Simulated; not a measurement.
# Calculated records

```xyz
8
Lattice="2.718 2.718 0.000 -2.697 2.697 0.000 0.000 0.000 10.830" Properties=species:S:1:pos:R:3 pbc="T T T" subject="(ZnS)3(BeTe)1 [001] superlattice, started as zinc blende: relaxing the cell for a phonon run" method="DFT PBEsol, scalar-relativistic, plane waves, PAW" program="unnamed code" settings_of_one_run="cutoff 420 eV, 8×8×2 k-mesh, fixed occupations" cost="4 runs, 38 s in all on 8 threads of Intel Xeon Platinum 8488C (Sapphire Rapids), shared host (the runs of this entry)" notes="The structure was built from a prototype and need not be the compound’s stable phase. Spin-orbit coupling is left out, which can matter for the heavy elements here. The starting cell was built on a prototype and not taken from a measurement, so the phase need not exist." space_group_after_relaxation_within_0p01_a="Pmm2" lattice_constant_a="3.815 Å" lattice_constant_b="3.844 Å" lattice_constant_c="10.830 Å" volume_per_atom="19.9 Å³" gap_on_the_k_mesh="1.20 eV"
Be    0.010    2.708    7.851
S     1.359    1.359    1.471
S    -1.349    1.349    4.116
S     1.359    1.359    6.776
Te   -1.349    1.349    9.279
Zn    0.000    0.000    0.160
Zn    0.010    2.708    2.804
Zn    0.000    0.000    5.446
```

[Logs are printed without paths, hosts, clocks, repeated set-up lines and the standing remarks that a program may print on its own settings, such as how far it seeks lower states.]

[Hosts, paths, dates, database ids (printed as entryN), source tags and the programs' standing remarks are cut or masked in the printed files.]
